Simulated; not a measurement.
# Quasiparticle gap of BiP (buckled honeycomb monolayer)

Wanted: the gap of BiP (buckled honeycomb monolayer) with a many-body correction, and the time that it takes.

Program: an electronic-structure code. Level of theory: PBEsol, then G0W0 on it, plane waves, PAW. Results are calculated unless marked as measured.

### 1. The structure

The cell holds 2 atoms: 1 P and 1 Bi. Its edges and angles: a = 3.672 Å, b = 3.672 Å, c = 30.000 Å, α = 90.0°, β = 90.0°, γ = 120.0°. Vacuum lies along c.

The start is a generated structure, not a measured one. In the band run's own cell and settings the largest force is 0.06 eV/Å. Spin-orbit coupling is left out unless a step names it. The Coulomb interaction is cut off across the vacuum.

The logs state that the PAW files were generated under PBE.

### 2. Relaxing the structure

The structure is relaxed first.

This step: DFT, PBEsol, plane waves, PAW; PAW set soft_1.

File input.yaml:

```yaml
crystal:
  lattice:
    - [3.6720072165, 0.0, 0.0]
    - [-1.8360036082, 3.1800515324, 0.0]
    - [0.0, 0.0, 30.0]
  atoms:
    - { symbol: P, position: [0.3333333333, 0.6666666667, 0.4767861613] }
    - { symbol: Bi, position: [0.6666666667, 0.3333333333, 0.5232138387] }
  periodic: [true, true, false]
kpoints:
  mp_grid: { grid: [6, 6, 1] }
hamiltonian:
  xc: pbesol
  pseudopotentials: { kind: paw, paw: { folder: soft_1 }, xc_functional: pbe }
scf:
  occupations: { method: fermi_dirac, width: 0.02 }
relax:
  f_tol: 0.01
  max_steps: 100
  cell: {}
```

The run is started by

```sh
$ dft run input.yaml --threads 4 --pin off --max-ram 17510MiB --backend cpu --events-out ev --progress --plain --runs-dir out
```

Numbers of over 12 decimals in the logs are rounded to 6 here.

Log:

```text
Engine: dft, aarch64-unknown-linux-gnu
Pseudopotentials: kind: paw
Pseudopotential: P, paw, valence charge 5, recommended cutoff 420 eV (normal), soft_1/P.paw
Pseudopotential: Bi, paw, valence charge 15, recommended cutoff 420 eV (normal), soft_1/Bi.paw
Functional definition: PBEsol
  exchange = pbesol_x
  correlation = pbesol_c
Crystal: 2 atoms, lattice volume = 350.315 Å³
Basis set: ecut = 420 eV, 6833 PW (Γ), exchange–correlation on 50×50×432 points (8 copies of the dense FFT grid, shifted against one another)
Bands: 14, of which v1, the nominal top of the filled ones, is band 10 counted from 1 (9 counted from 0)
Symmetry: 6 space group operations
Space group: P3m1 (ITA 156), of the structure as read, at distance tolerance 7.0e-5 Å
k-points: 7 of 36 (time reversal used)
Non-local potential: P, projectors of the file, l = 0: 2, l = 1: 2, l = 2: 1
Non-local potential: Bi, projectors of the file, l = 0: 2, l = 1: 2, l = 2: 2, l = 3: 1
PAW form: soft (Blöchl's): semilocal exchange-correlation on the pseudo side does not see the compensation charge
PAW frozen core: P, regenerated for the run's functional, and the local potential with it (the file was generated under x = pbe(κ = 0.804, μ = 0.219515), c = pbe(β = 0.066725))
PAW frozen core: Bi, regenerated for the run's functional, and the local potential with it (the file was generated under x = pbe(κ = 0.804, μ = 0.219515), c = pbe(β = 0.066725))
PAW one-centre angular grid: P, 110 points (default); XC on 64 Gauss nodes
PAW one-centre angular grid: Bi, 590 points (default); XC on 64 Gauss nodes
Initial density: superposition of atomic densities (neutral atoms: chi_scale 0, normalization atom)
Initial wavefunctions: pseudopotential atomic-orbital guess
Functional: x = pbesol(κ = 0.804, μ = 0.123457), c = pbesol(β = 0.046)
SCF iter   1: F=—  HF=-12984.062317 eV  |F-HF|=—  |Δ(HF+E_count)|=         —  Δρ=1.38e-2  dr2=2.34e0  ethr=3.10e-3  ⟨swp⟩=17.3  Hψ=1226  notcnv=0
preconditioner: auto → none  [insulator: Δε(μ)=2.022 eV  Ē_g=9.651 eV  σ=0.020 eV  W_gap=1.00  n_scr=16 (ndim 8)  ℏωp=6.3 eV  f_vac=0.789  D(μ)=0.00/eV (n_scr^D=0)  ε∞_Penn≈1.4]
SCF iter   2: F=—  HF=-12985.625973 eV  |F-HF|=—  |Δ(HF+E_count)|=    1.56e0  Δρ=2.03e-2  dr2=1.82e1  ethr=3.10e-3  ⟨swp⟩=5.3  Hψ=357  notcnv=0  recentre
SCF iter   3: F=—  HF=-12983.771968 eV  |F-HF|=—  |Δ(HF+E_count)|=    1.85e0  Δρ=7.86e-3  dr2=5.95e-1  ethr=3.10e-3  ⟨swp⟩=5.0  Hψ=429  notcnv=0
SCF iter   4: F=—  HF=-12983.676213 eV  |F-HF|=—  |Δ(HF+E_count)|=   9.58e-2  Δρ=2.13e-3  dr2=1.03e-2  ethr=2.98e-3  ⟨swp⟩=3.3  Hψ=182  notcnv=0
SCF iter   5: F=—  HF=-12983.672808 eV  |F-HF|=—  |Δ(HF+E_count)|=   3.40e-3  Δρ=3.47e-4  dr2=2.48e-4  ethr=5.13e-5  ⟨swp⟩=4.9  Hψ=280  notcnv=0
SCF iter   6: F=—  HF=-12983.672821 eV  |F-HF|=—  |Δ(HF+E_count)|=   1.32e-5  Δρ=1.18e-4  dr2=2.44e-5  ethr=1.24e-6  ⟨swp⟩=3.1  Hψ=224  notcnv=0
SCF iter   7: F=—  HF=-12983.672864 eV  |F-HF|=—  |Δ(HF+E_count)|=   4.31e-5  Δρ=2.43e-5  dr2=5.40e-6  ethr=1.22e-7  ⟨swp⟩=3.3  Hψ=206  notcnv=0
SCF iter   8: F=-12983.672863 eV  HF=-12983.672863 eV  |F-HF|=4.10e-8  |Δ(HF+E_count)|=   1.41e-6  Δρ=4.09e-6  dr2=6.67e-8  ethr=5.00e-10  ⟨swp⟩=7.3  Hψ=631  notcnv=0
SCF 1 converged in 8 iterations: F = -12983.672863 eV  dr2 = 6.67e-8
  greatest PAW one-centre occupation: 0.987 electrons in one spin orbital (limit 2), on the Bi atom at site 1 (counted from 0), in its partial waves of l = 2
relax step   1: F+E_penalty+E_count = -12983.67286312 eV  Δ(F+E_penalty+E_count) = +0.000e0 eV  max|allowed force component| = 1.720e0 eV/Å  Δτ_max = 0.0000 Å  P = +4.261 N/m  Ω = 350.315 Å³  fix = [c, alpha, beta]  reactions: c +0.000 N/m  (8 SCF iters, dr2 threshold 1.00e-7 eV, accepted)
[...]
relax step   2: F+E_penalty+E_count = -12983.71113223 eV  Δ(F+E_penalty+E_count) = -3.827e-2 eV  max|allowed force component| = 1.570e0 eV/Å  Δτ_max = 0.1331 Å  P = -0.027 N/m  Ω = 363.279 Å³  energy of the carried Pulay correction = -1.399e-4 eV  fix = [c, alpha, beta]  reactions: c -0.000 N/m  (8 SCF iters, dr2 threshold 2.00e-7 eV, accepted)
[...]
relax step   3: F+E_penalty+E_count = -12983.85278401 eV  Δ(F+E_penalty+E_count) = -1.417e-1 eV  max|allowed force component| = 1.844e-1 eV/Å  Δτ_max = 0.0799 Å  P = +0.074 N/m  Ω = 375.568 Å³  energy of the carried Pulay correction = -2.678e-4 eV  fix = [c, alpha, beta]  reactions: c +0.000 N/m  (7 SCF iters, dr2 threshold 2.00e-7 eV, accepted)
[...]
relax step   4: F+E_penalty+E_count = -12983.85510686 eV  Δ(F+E_penalty+E_count) = -2.323e-3 eV  max|allowed force component| = 1.185e-2 eV/Å  Δτ_max = 0.0115 Å  P = +0.068 N/m  Ω = 378.032 Å³  energy of the carried Pulay correction = -2.930e-4 eV  fix = [c, alpha, beta]  reactions: c +0.000 N/m  (6 SCF iters, dr2 threshold 2.00e-7 eV, accepted)
[...]
relax step   5: F+E_penalty+E_count = -12983.85515176 eV  Δ(F+E_penalty+E_count) = -4.490e-5 eV  max|allowed force component| = 4.717e-3 eV/Å  Δτ_max = 0.0002 Å  P = +0.022 N/m  Ω = 378.601 Å³  energy of the carried Pulay correction = -2.988e-4 eV  fix = [c, alpha, beta]  reactions: c +0.000 N/m  (6 SCF iters, dr2 threshold 9.01e-9 eV, accepted)
[...]
relax step   6: F+E_penalty+E_count = -12983.85554735 eV  Δ(F+E_penalty+E_count) = -3.956e-4 eV  max|allowed force component| = 4.590e-3 eV/Å  Δτ_max = 0.0000 Å  P = +0.027 N/m  Ω = 378.601 Å³  fix = [c, alpha, beta]  reactions: c +0.000 N/m  stress off target by 2.69e-2 N/m on what of the cell is left free  SCF on the basis re-selected at this cell (its energy is not comparable with the rows above)  (8 SCF iters)
basis re-selected at this cell: Δ(F+E_penalty+E_count) = -3.956e-4 eV, ΔP = +0.005 N/m vs the last step (what re-selecting the basis moved, of the pressure what is left beyond the Pulay correction that the steps carried, after the strain that the cell walked since its last selection, with what the two solves' SCF thresholds leave and, on support functions, any second-order correction that the steps lacked; it is no measure of the basis error at this ecutwfc). The dense FFT grid was sized anew with the basis: this SCF ran on 27×27×216 points, the steps before it on 25×25×216, so part of this shift can come from that change (see relax.cell in the input reference). [rest of the remark cut]
SCF converged after 8 iterations
Free energy (F): -12983.855547 eV
Harris-Foulkes:  -12983.855547 eV  (|F-HF|=9.60e-10)
Internal energy: -12983.855547 eV  (E = F + TS)
E sigma→0 (E₀):  -12983.855547 eV
Fermi energy:    -4.437584 eV
--- Per-component energies (eV) ---
  E_band       = -374.487376
  E_kinetic    = 320.847248
  E_local      = -20159.697573  (includes V_loc(G=0)·N_el)
  E_nonlocal   = 443.637744
  E_hartree    = 9757.246329
  E_xc         = -220.459971
  E_vxc        = -189.251518  (∫ρ·V_xc dr)
  E_paw        = -11053.509697  (= ΣΔE_a)
  E_vpaw       = -304.516210  (= ΣTr[D̂ρ^β])
  E_aug_tail   = 0.000203  (compensation charges beyond the density's cutoff)
  E_ewald      = 7927.944280
  E_core_change = 0.135890  (= ΣΔE_core)
  E_smearing   = -0.000000  (= −TS)
  E_closure    = -0.000000  (closes the sum)
  Σ components = -12983.855547   (vs F -12983.855547, Δ=0.00e0)
--- Forces (eV/Å), atoms counted from 1 ---
  atom   1  P      0.00000000     0.00000000    -0.00458964
  atom   2  Bi     0.00000000    -0.00000000     0.00458981
  max |Σ_I F_I| component: 1.70e-7 eV/Å
--- 2D stress c σ (N/m, compression-positive) ---
        0.026882      -0.000000       0.000000
       -0.000000       0.026882      -0.000000
        0.000000      -0.000000       0.000000
  P = ½ c Tr σ = 0.0269 N/m
--- Relaxed structure (5 steps of the walk, 5 accepted, 1 SCFs on fresh bases) ---
  F+E_penalty+E_count = -12983.85554735 eV   max|allowed force component| = 4.590e-3 eV/Å   (the final SCF, on the basis selected at the relaxed cell)
  cell:  # Å, volume = 378.6008 Å³
    - [3.817375, -3.001024137518923e-11, 0]
    - [-1.908687, 3.305944, 0]
    - [0, 0, 30.0]
  atoms:
    - { symbol: P, position: [0.333333, 0.666667, 0.475400] }
    - { symbol: Bi, position: [0.666667, 0.333333, 0.524600] }
```

The job ended after 6.8 s (4 threads of Arm Neoverse V1, shared host; peak memory 0.53 GiB; 24 s of CPU time).

Step by step:

```csv
step,energy less that of the first step (eV),largest force component (eV/Å),volume (Å³)
1,0.0000,1.7200,350.32
2,-0.0383,1.5697,363.28
3,-0.1799,0.1844,375.57
4,-0.1822,0.0119,378.03
5,-0.1823,0.0047,378.60
6*,-0.1827,0.0046,378.60
```

Relaxation steps marked * repeat the geometry before them on a plane-wave basis chosen anew for their cell, so energy and pressure can jump there.

Forces are held to the 6 operations that the run works with; a distortion that breaks them can't arise in this run.

```csv
cell as run,before,after,change
a (Å),3.672,3.817,+4.0 %
b (Å),3.672,3.817,+4.0 %
```

The atoms that moved most (Å, along periodic axes as changes of fractional coordinates times the final cell, across vacuum about the mean position):

```csv
atom,dx,dy,dz,length
P1,0.000,0.000,-0.042,0.042
Bi2,0.000,0.000,0.042,0.042
```

Final coordinates:

```cif
data_structure
_symmetry_space_group_name_H-M 'P 1'
_symmetry_Int_Tables_number 1
_cell_length_a 3.8174
_cell_length_b 3.8174
_cell_length_c 30.0000
_cell_angle_alpha 90.000
_cell_angle_beta 90.000
_cell_angle_gamma 120.000
_cell_volume 378.60
loop_
_atom_site_label
_atom_site_type_symbol
_atom_site_fract_x
_atom_site_fract_y
_atom_site_fract_z
_atom_site_occupancy
P1 P 0.33333 0.66667 0.47540 1
Bi2 Bi 0.66667 0.33333 0.52460 1
```

### 3. The PBEsol band structure

Levels along a band path and on the mesh show where this functional puts the band edges.

The cell differs from the one that the last finished run ended in (c 30.000 → 26.200 Å).

File input.yaml:

```yaml
crystal:
  lattice:
    - [3.8173747469, 0.0, 0.0]
    - [-1.9086873734, 3.3059435066, 0.0]
    - [0.0, 0.0, 26.2]
  atoms:
    - { symbol: P, position: [0.3333333333, 0.6666666667, 0.4718319318] }
    - { symbol: Bi, position: [0.6666666667, 0.3333333333, 0.5281680682] }
  periodic: [true, true, false]
kpoints:
  mp_grid: { grid: [6, 6, 1] }
  band_path:
    path:
      - [0, 0, 0]
      - [0.5, 0, 0]
      - [0.3333333333333, 0.3333333333333, 0]
      - [0, 0, 0]
    npoints: 10
hamiltonian:
  xc: pbesol
  pseudopotentials: { kind: paw, paw: { folder: soft_1 }, xc_functional: pbe }
scf:
  occupations: { method: fermi_dirac, width: 0.02 }
  n_extra_bands: 4
output:
  eigenvalues: true
  forces: true
  stress: true
  write_density: true
  write_potential: true
  elf: true
  volumetric_format: npy
```

Log:

```text
[...]
Crystal: 2 atoms, lattice volume = 330.645 Å³
Basis set: ecut = 420 eV, 6459 PW (Γ), exchange–correlation on 54×54×360 points (8 copies of the dense FFT grid, shifted against one another)
Bands: 14, of which v1, the nominal top of the filled ones, is band 10 counted from 1 (9 counted from 0)
Symmetry: 6 space group operations
[...]
k-points: 7 of 36 (time reversal used)
[...]
SCF iter   1: F=—  HF=-12984.241106 eV  |F-HF|=—  |Δ(HF+E_count)|=         —  Δρ=1.37e-2  dr2=2.68e0  ethr=3.10e-3  ⟨swp⟩=16.0  Hψ=1130  notcnv=0
[...]
SCF iter  10: F=-12983.855551 eV  HF=-12983.855551 eV  |F-HF|=3.97e-10  |Δ(HF+E_count)|=   8.46e-8  Δρ=1.20e-6  dr2=5.60e-9  ethr=5.00e-10  ⟨swp⟩=18.9  Hψ=1036  notcnv=0
SCF 1 converged in 10 iterations: F = -12983.855551 eV  dr2 = 5.60e-9
[...]
NSCF: frozen V_eff on 31 k-points
SCF converged after 10 iterations
Free energy (F): -12983.855551 eV
[...]
Internal energy: -12983.855551 eV  (E = F + TS)
E sigma→0 (E₀):  -12983.855551 eV
Fermi energy:    -4.437495 eV
[...]
--- Forces (eV/Å), atoms counted from 1 ---
  atom   1  P     -0.00000000     0.00000000    -0.00460116
  atom   2  Bi     0.00000000    -0.00000000     0.00458215
  max |Σ_I F_I| component: 1.90e-5 eV/Å
--- 2D stress c σ (N/m, compression-positive) ---
        0.026894      -0.000000       0.000000
       -0.000000       0.026894       0.000000
        0.000000       0.000000       0.000000
  P = ½ c Tr σ = 0.0269 N/m
--- Band table (eV; the first three rows and the last of 7) ---
  k-point 0: bands = [... 6 lower, -12.2112, -5.6716, -5.1461, -5.1461, -3.6379, -1.5156, -1.5156, -0.9890]
  k-point 1: bands = [... 6 lower, -12.2253, -7.0697, -5.6881, -5.5537, -3.1406, -1.6061 (-1.6061°), -1.0692, -0.5139]
  k-point 2: bands = [... 6 lower, -12.8427, -8.4218, -6.4661, -5.9054, -3.7068, -1.6401, -0.8085, 0.3261]
  k-point 6: bands = [... 6 lower, -14.2202, -9.0407, -7.0375, -6.9423, -3.3567, -1.4356, -0.6862, 2.1034]
  ° read free of the cell's end (the report's vacuum.weakly_bound_levels)
```

Elapsed: 3.1 s, on 4 threads; peak memory 0.52 GiB.

Numbers from this step:

```yaml
filled_bands: 10
gap: 1.429 eV
valence_top_at: Γ
conduction_bottom_at: k = (0.300, 0.000, 0.000)
least_direct_gap: 1.508 eV
cell_height: 26.2 Å
thickness_between_outer_atoms: 1.476 Å
ionisation_potential_top_face: 4.450 eV
electron_affinity_top_face: 3.021 eV
```

Over mesh and path the gap is 1.429 eV, from k = Γ to k = (0.300, 0.000, 0.000). The least direct gap found is 1.508 eV, at k = Γ. On the 6×6×1 mesh alone the same run gives 1.439 eV, so that mesh misses an edge of PBEsol: 1.439 − 1.429 = +0.010 eV.

Electronic bands along the path, in eV, zero at the top of the highest nominally filled band:

```
  point  band 7  band 8  band 9  band 10  band 11  band 12  band 13  band 14
      Γ   -7.07   -0.53    0.00     0.00     1.51     3.63     3.63     4.16
halfway   -7.25   -2.84   -0.96    -0.43     1.54     3.76     4.28     5.02
      M   -8.68   -3.21   -1.63    -1.48     1.75     2.97     4.30     5.73
halfway   -8.78   -3.43   -2.21    -1.47     2.26     3.52     3.74     6.17
      K   -9.07   -3.89   -1.89    -1.80     1.79     3.71     4.46     7.25
halfway   -7.39   -2.85   -1.96    -0.41     2.33     3.44     4.11     5.29
      Γ   -7.07   -0.53    0.00     0.00     1.51     3.63     3.63     4.16
```

The electronic bands as a text plot (rows in eV, shown from -8.0 to 4.2 only):

```
    3.9 |+++++++++++           ++++++ +++++         +++++++++++++
    3.4 |+++++++    ++++++        ++++     ++++   +++++++++++++++
    2.9 |                 ++++++++             +++
    2.4 |   ++                  +++++        ++++++++++++++++
    1.9 | ++  ++++        ++++++     ++++++++                +++
    1.4 |+        ++++++++                                      +
    0.9 |
    0.4 |
   -0.1 |*****  **                                    ***********
   -0.7 |***************                       *******   ********
   -1.2 |   **    **********                 **       ***  **
   -1.7 |     **        *********************
   -2.2 |       **              *********  **       **   **
   -2.7 |         **                         ************
   -3.2 |           ****************           *****
   -3.7 |                           ***********
   -4.2 |
   -4.7 |
   -5.2 |
   -5.7 |
   -6.2 |
   -6.7 |
   -7.2 |*************                              *************
   -7.7 |             **                          **
         Γ                   M           K                      Γ
```

Electrostatic potential energy in the ca plane at fractional y = 0.333, with atoms of Bi within 0.2 Å of it. With pseudopotentials it is smooth inside the atoms' cores, unlike the true potential.

Values in eV, 6 rows by 16 columns, each cell a mean:
```
  1   1   1   1   1   1   0  -4 -25 -22  -3  -1  -1  -1  -1  -1
  1   1   1   1   1   1   0  -7 -42 -38  -4  -1  -1  -1  -1  -1
  1   1   1   1   1   1   0  -6 -40 -36  -4  -1  -1  -1  -1  -1
  1   1   1   1   1   1  -1  -4 -16 -14  -2  -1  -1  -1  -1  -1
  1   1   1   1   1   1  -2  -6  -4  -3  -1  -1  -1  -1  -1  -1
  1   1   1   1   1   1  -1  -5  -5  -4  -1  -1  -1  -1  -1  -1
```
Columns run along c (16.0 Å, from fractional 0.19 to 0.81 of the cell; values clipped at the 3rd and 97th percentile), rows up along a (3.8 Å). Atoms in or near the plane, at fractional coordinates: Bi at (0.53, 0.67).

ELF in the ca plane at fractional y = 0.333, with atoms of Bi within 0.2 Å of it. It is the smooth field of the valence electrons, not physical close to the nuclei.

Ten even steps from '0' (0.00) to '9' (0.73), each cell a mean:
```
00000000000000001245665556788642000000000000
00000000000000000012344434689974200000000000
00000000000000000001244211579985310000000000
00000000000000000001244211479986310000000000
00000000000000000012344334679974200000000000
00000000000000001235665556788742100000000000
00000000000000024678886545554210000000000000
00000000000000136899987532110000000000000000
00000000000000136899987432110000000000000000
00000000000000024688886544543210000000000000
```
Columns run along c (16.0 Å, from fractional 0.19 to 0.81 of the cell), rows up along a (3.8 Å). Atoms in or near the plane, at fractional coordinates: Bi at (0.53, 0.67).

[end of part 1 of 2]

[Paths, hosts, dates, memory and timing lines, banners, echoed tables and standing remarks are left out of the program output.]

[Logs are printed without paths, hosts, clocks, repeated set-up lines and the standing remarks that a program may print on its own settings, such as how far it seeks lower states.]

[Runs of the session that timed out or met a known fault of the program may be left out.]

[Cells called generated may have been cut or substituted from an entry of the Crystallography Open Database or the Materials Project.]

[Hosts, paths, dates, database ids (printed as entryN), source tags and the programs' standing remarks are cut or masked in the printed files.]
